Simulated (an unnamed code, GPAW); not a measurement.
# Geometry or basis: what sets the conductance of propane-1,3-diamine between two Cu chains, part 2 of 4

How well does propane-1,3-diamine between two Cu chains conduct once its atoms have relaxed, and how much do cheaper levels lose?

GPAW 26.7.0 and the unnamed code; unnamed-code plane waves; relaxation of the junction with the lead ends held (the session's first sound run).

So far. Step 2 (Relaxation): The relaxation lowered the energy of the cell by 1.04 eV.

## 3. Plane waves, PBE

A plane-wave run comes first: its basis does not favour the atoms, so it serves as the reference for the orbital bases.

This step: unnamed-code plane waves; Landauer transmission by layers, zero bias (unnamed code).

input.yaml reads:

```yaml
crystal:
  lattice:
    - [9.9086644763, 0.0, 0.0]
    - [0.0, 9.0, 0.0]
    - [0.0, 0.0, 33.6246939082]
  atoms:
    - { symbol: Cu, position: [0.5, 0.5, 0.0342010548] }
    - { symbol: Cu, position: [0.5, 0.5, 0.1026031645] }
    - { symbol: Cu, position: [0.5, 0.5, 0.1710052742] }
    - { symbol: Cu, position: [0.5, 0.5, 0.2394073838] }
    - { symbol: Cu, position: [0.6047727472, 0.5053262785, 0.3030317828] }
    - { symbol: Cu, position: [0.5293694762, 0.5012814108, 0.3678914337] }
    - { symbol: H, position: [0.3870788568, 0.4141235974, 0.4241659911] }
    - { symbol: H, position: [0.3952642337, 0.5952310666, 0.4249855376] }
    - { symbol: "N", position: [0.4538689117, 0.5012562139, 0.4243877733] }
    - { symbol: H, position: [0.5974633393, 0.3927553495, 0.4599482413] }
    - { symbol: H, position: [0.6071114938, 0.5883647698, 0.4606563147] }
    - { symbol: C, position: [0.5363608389, 0.4944371025, 0.4614772254] }
    - { symbol: H, position: [0.3802504313, 0.4040599631, 0.4995076211] }
    - { symbol: H, position: [0.3909187846, 0.6000177147, 0.5003580897] }
    - { symbol: C, position: [0.4521979857, 0.4976424406, 0.4999590212] }
    - { symbol: C, position: [0.5357531868, 0.4897652264, 0.5385096179] }
    - { symbol: H, position: [0.6073368067, 0.582768341, 0.5401050209] }
    - { symbol: H, position: [0.5959028703, 0.387281756, 0.5393641109] }
    - { symbol: "N", position: [0.4527645213, 0.4936468622, 0.5755292355] }
    - { symbol: H, position: [0.3957235115, 0.5887974234, 0.5756984615] }
    - { symbol: H, position: [0.3845742571, 0.4078801384, 0.5748916558] }
    - { symbol: Cu, position: [0.5271082617, 0.4834664211, 0.6320961991] }
    - { symbol: Cu, position: [0.6002943994, 0.4649459342, 0.6969980759] }
    - { symbol: Cu, position: [0.5, 0.5, 0.7605926162] }
    - { symbol: Cu, position: [0.5, 0.5, 0.8289947258] }
    - { symbol: Cu, position: [0.5, 0.5, 0.8973968355] }
    - { symbol: Cu, position: [0.5, 0.5, 0.9657989452] }
kpoints:
  mp_grid: { grid: [1, 1, 3] }
hamiltonian:
  xc: pbe
scf:
  occupations: { method: fermi_dirac, width: 0.1 }
output:
  transmission:
    leads: [[0, 1]]
    e_range: [-2, 2]
    de: 0.025
    kmesh: [1, 1]
    reduced_basis: true
  write_potential: true
  write_density: true
  volumetric_format: npy
```

Started as:

```sh
> dft run input.yaml --threads 4 --pin off --max-ram 8192MiB --backend cpu --events-out ev --progress --plain --runs-dir out
```

Numbers of over 12 decimals in the logs are rounded to 6 here.

The program printed:

```text
[...]
Crystal: 27 atoms, lattice volume = 2998.582 Å³
Basis set: ecut = 420 eV, 58599 PW (Γ)
Bands: 157, of which v1, the nominal top of the filled ones, is band 130 counted from 1 (129 counted from 0)
Symmetry: 1 space group operations
[...]
k-points: 2 of 3 (time reversal used)
[...]
SCF iter   1: F=—  HF=-81161.990158 eV  |F-HF|=—  |Δ(HF+E_count)|=         —  Δρ=3.25e-3  dr2=2.28e0  ethr=1.77e-3  ⟨swp⟩=9.5  Hψ=1424  notcnv=0  defer=7
[...]
SCF iter  15: F=-81161.538439 eV  HF=-81161.538439 eV  |F-HF|=1.06e-8  |Δ(HF+E_count)|=   2.25e-7  Δρ=1.56e-6  dr2=7.70e-8  ethr=3.85e-11  ⟨swp⟩=20.0  Hψ=1275  notcnv=0
SCF 1 converged in 15 iterations: F = -81161.538439 eV  dr2 = 7.70e-8
[...]
transmission: 42 of 252 steps passed
transmission: 84 of 252 steps passed
[...]
transmission: 252 of 252 steps passed
WARN: The output density's exchange-correlation potential varies sharply where the density is thin. Do not read a vacuum level from v_tot or v_xc, or from such a field of the output density. On a cell that repeats whose density bears no net charge and no dipole along the vacuum's axis use v_es (v_loc + v_h of the components); under efield.dipole_correction with no amplitude use v_es + v_field, which holds any externa [...]
SCF converged after 15 iterations
Free energy (F): -81161.538439 eV
[...]
Internal energy: -81161.161471 eV  (E = F + TS)
E sigma→0 (E₀):  -81161.349955 eV
Entropy (-TS):   -0.376968 eV (-13.962 meV/atom)
Fermi energy:    -2.942329 eV
[...]
--- Band table (eV) ---
  k-point 0: bands = [... 126 lower, -3.3310, -3.2223, -3.1998, -3.1871, -2.8634, -2.1608, -1.6683, -1.2265, ... 23 higher]
  k-point 1: bands = [... 126 lower, -3.3313, -3.2228, -3.1998, -3.1871, -2.8545, -2.1777, -1.5933, -1.4108, ... 23 higher]
--- Transmission ---
  basis      : 787 plane waves across, 42 finite elements along
  points     : 1, standing for a mesh of 1 x 1
  filling    : by the input's occupations and mesh, since the crystals that have channels conduct as metals do. If one of these is a semiconductor, that mesh has misplaced its level
  energies   : 161 from -2.000000 to 2.000000 eV about the Fermi level, 0.025000 eV apart; the leads are filled to 0.000000 eV, and channels, transmission and decay are at 0.000000 eV
  crystal 0  : Cu1, at the sites [0, 1], period 2.3000 Å, over 18.40 Å; its Hamiltonian steps by up to 35.0 meV: too much for a lead, lay more layers or, if its atoms are ordered, name the step of that order
    offset         : up to 0.0000 Å between an atom of the period and one for which it stands
    filled         : 151.3 meV over the level at which it is neutral
    channels       : 1.000000e0 a spin
    conductance    : 8.7011e13 S/m² at 300 K; may be off by some 0.0 % by where its bands' edges are placed, 41.3 % from the distance to neutral
  junction   : crystal 0 to crystal 0, 0.70 to 32.02 Å
    transmission   : 9.956135e-4 a spin
    error estimate : 3.016959e-8 a spin from the reduction of the transverse basis, at the most 7.979974e-5 at 1.825000 eV
    conductance    : 8.6758e10 S/m² at 300 K (8.6758e10 on every other energy)
    error estimate : 0.0 % from the energy spacing and 0.0 % from band edges of the leads and from resonances (wavevectors taken as independent; lower de), 0.0 % from the reduction of the transverse basis, 3.4 % from the steps of its leads' Hamiltonians or their offsets (lay more layers), 11.2 % from the distance to neutral
    resistance     : 1.1515e1 Ω µm² beyond half of each lead's own
```

The job ended after 3.5 min (4 threads of AMD EPYC 7R13 (Zen 3), shared host; peak memory 4.1 GiB).

This step gave:

```yaml
free_energy: -81161.5384 eV
lead_level: 0 eV from the Fermi level
transmission_at_the_fermi_level_one_spin: 9.96e-4
open_channels_of_the_lead_at_the_fermi_level_one_spin: 1
step_of_the_potential_along_the_lead: 35 meV
offset_of_the_lead: 0 Å
filling_of_the_lead_less_its_bulk_value_in_size: 151.3 meV
conductance: 9.99e-4 G₀
```

One spin. Table of transmission, zone mean by energy, zero at the Fermi level:

```
energy (eV)  transmission, zone mean
     -2.000                   0.0681
     -1.800                   0.0147
     -1.600                  0.00794
     -1.400                  0.00611
     -1.200                   0.0111
     -1.000                   0.0223
     -0.800                  0.00473
     -0.600                  0.00208
     -0.400                  0.00129
     -0.200                  0.00119
      0.000                   1.0e-3
      0.200                   9.5e-4
      0.400                  0.00105
      0.600                  0.00142
      0.800                  0.00264
      1.000                  0.00840
      1.200                   0.0666
      1.400                    0.999
      1.600                    0.601
      1.800                    0.867
      2.000                    0.998
```

One spin. The open channels, zone mean by energy, zero at the Fermi level:

```csv
energy (eV),"open channels, zone mean"
-2.000,1
-1.800,3
-1.600,3
-1.400,3
-1.200,3
-1.000,4
-0.800,6
-0.600,6
-0.400,4
-0.200,3
0.000,1
0.200,1
0.400,1
0.600,1
0.800,1
1.000,1
1.200,1
1.400,1
1.600,1
1.800,1
2.000,1
```

Crystal 0, spin -, k parallel (0, 0); distinct values, listed up to 1.5 1/Å. Table of Im kz of the slowest decaying states by energy, zero at the Fermi level:

```csv
energy (eV),decay 1 (Å⁻¹),decay 2 (Å⁻¹),decay 3 (Å⁻¹),decay 4 (Å⁻¹)
-2.000,0.328,0.329,0.662,1.10
-1.800,0.583,1.03,1.03,1.28
-1.600,0.487,0.932,0.933,1.26
-1.400,0.360,0.808,0.809,1.24
-1.200,0.137,0.628,0.629,1.22
-1.000,0.255,0.256,1.21,1.22
-0.800,1.19,1.21,1.21,1.32
-0.600,1.17,1.19,1.19,1.30
-0.400,0.588,1.15,1.16,1.17
-0.200,0.148,0.791,0.791,1.13
0.000,0.221,0.222,0.335,0.926
0.200,0.301,0.302,0.447,1.03
0.400,0.351,0.352,0.532,1.07
0.600,0.384,0.384,0.601,1.04
0.800,0.404,0.405,0.660,1.01
1.000,0.414,0.416,0.710,0.986
1.200,0.416,0.418,0.755,0.958
1.400,0.411,0.413,0.795,0.929
1.600,0.399,0.402,0.831,0.899
1.800,0.379,0.383,0.863,0.868
2.000,0.352,0.357,0.836,0.893
```

Crystal 0, spin -, k parallel (0, 0). The Re kz of states that move upwards by energy, zero at the Fermi level:

```csv
energy (eV),channel 1 (Å⁻¹),channel 2 (Å⁻¹),channel 3 (Å⁻¹),channel 4 (Å⁻¹),channel 5 (Å⁻¹),channel 6 (Å⁻¹)
-2.000,0.573,-,-,-,-,-
-1.800,-1.24,-1.24,0.618,-,-,-
-1.600,-0.985,-0.984,0.663,-,-,-
-1.400,-0.834,-0.834,0.709,-,-,-
-1.200,-0.711,-0.710,0.759,-,-,-
-1.000,-0.599,-0.598,0.308,0.815,-,-
-0.800,-0.492,-0.491,0.456,0.636,0.636,0.883
-0.600,-0.383,-0.382,0.562,0.973,1.26,1.26
-0.400,-0.261,-0.260,0.642,1.10,-,-
-0.200,-0.0607,-0.0581,0.704,-,-,-
0.000,0.755,-,-,-,-,-
0.200,0.797,-,-,-,-,-
0.400,0.835,-,-,-,-,-
0.600,0.868,-,-,-,-,-
0.800,0.899,-,-,-,-,-
1.000,0.929,-,-,-,-,-
1.200,0.957,-,-,-,-,-
1.400,0.984,-,-,-,-,-
1.600,1.01,-,-,-,-,-
1.800,1.03,-,-,-,-,-
2.000,1.06,-,-,-,-,-
```

The electrostatic potential energy of an electron (with the applied field's), less the Fermi level, planar mean oscillates, so the rows of the table below give means over windows of 1 Å about each position, cut where the curve ends. Its first 14 maxima inside the range that stand out by 2 % of the span (Å: eV): 2.2: 4.85, 4.6: 4.76, 6.9: 4.65, 9.1: 4.18, 11.2: 3.84, 13.3: 2.78, 14.9: 1.69, 16.1: 1.67, 17.5: 1.67, 18.7: 1.68, 20.3: 2.78, 22.4: 3.84, 24.5: 4.18, 26.8: 4.65. Its first 14 minima: 1.2: 3.69, 3.4: 3.65, 5.8: 3.57, 8.1: 3.30, 10.2: 2.96, 12.6: 2.20, 14.3: 1.02, 15.5: 0.704, 16.7: 0.687, 18.1: 0.704, 19.3: 1.01, 21.1: 2.20, 23.5: 2.96, 25.6: 3.30.

Table of electrostatic potential energy of an electron (with the applied field's), less the Fermi level, planar mean by z; means over each step:

```csv
z (Å),"electrostatic potential energy of an electron (with the applied field's), less the Fermi level, planar mean (eV)"
0,4.72
1,3.90
2,4.58
3,4.13
4,4.20
5,4.39
6,3.83
7,4.48
8,3.49
9,4.01
10,3.21
11,3.61
12,2.78
13,2.53
14,1.72
15,1.33
16,1.30
17,1.11
18,1.12
19,1.38
20,2.33
21,2.36
22,3.34
23,3.33
24,3.60
25,3.78
26,3.82
27,4.42
28,3.77
29,4.63
30,3.87
31,4.55
32,4.18
33,4.23
```

The valence density, planar mean oscillates, so the rows of the table below give means over windows of 1 Å about each position, cut where the curve ends. Its first 14 maxima inside the range that stand out by 2 % of the span (Å: e/Å³): 1.2: 0.295, 3.4: 0.300, 5.7: 0.288, 8.1: 0.300, 10.2: 0.299, 12.4: 0.298, 14.3: 0.0760, 15.5: 0.0635, 16.7: 0.0627, 18.1: 0.0634, 19.3: 0.0761, 21.2: 0.299, 23.5: 0.299, 25.6: 0.300. Its first 14 minima: 2.2: 0.0120, 4.6: 0.0117, 6.9: 0.0123, 9.1: 0.0132, 11.4: 0.0150, 13.3: 0.0162, 14.9: 0.0438, 16.1: 0.0405, 17.5: 0.0403, 18.7: 0.0440, 20.3: 0.0161, 22.3: 0.0150, 24.5: 0.0132, 26.8: 0.0123.

The valence density, planar mean by z; means over each step:

z (Å), valence density, planar mean (e/Å³) and a bar:
```
        0      0.017 
        1      0.176 #############################
        2      0.031 ###
        3      0.118 ##################
        4      0.092 ##############
        5      0.046 #####
        6      0.163 ##########################
        7      0.019 
        8      0.182 ##############################
        9      0.025 #
       10      0.172 ############################
       11      0.039 ####
       12      0.139 ######################
       13      0.073 ##########
       14      0.054 #######
       15      0.053 #######
       16      0.049 ######
       17      0.053 ######
       18      0.054 #######
       19      0.059 ########
       20      0.034 ###
       21      0.163 ###########################
       22      0.048 ######
       23      0.123 ###################
       24      0.089 #############
       25      0.086 ############
       26      0.125 ####################
       27      0.029 ##
       28      0.178 #############################
       29      0.017 
       30      0.173 ############################
       31      0.034 ###
       32      0.111 #################
       33      0.100 ###############
```

The largest of the program's own error estimates on the conductance is 11 %. T at the Fermi level is 1.0e-3; the potential still steps by 35 meV from one lead period to the next, more than the program accepts for a lead, so the cell is too short for a firm reference, and the program's own error estimates apply.

[end of part 2 of 4]

[Logs are printed without paths, hosts, clocks, repeated set-up lines and the standing remarks that a program may print on its own settings, such as how far it seeks lower states.]

[Hosts, paths, dates, database ids (printed as entryN), source tags and the programs' standing remarks are cut or masked in the printed files.]
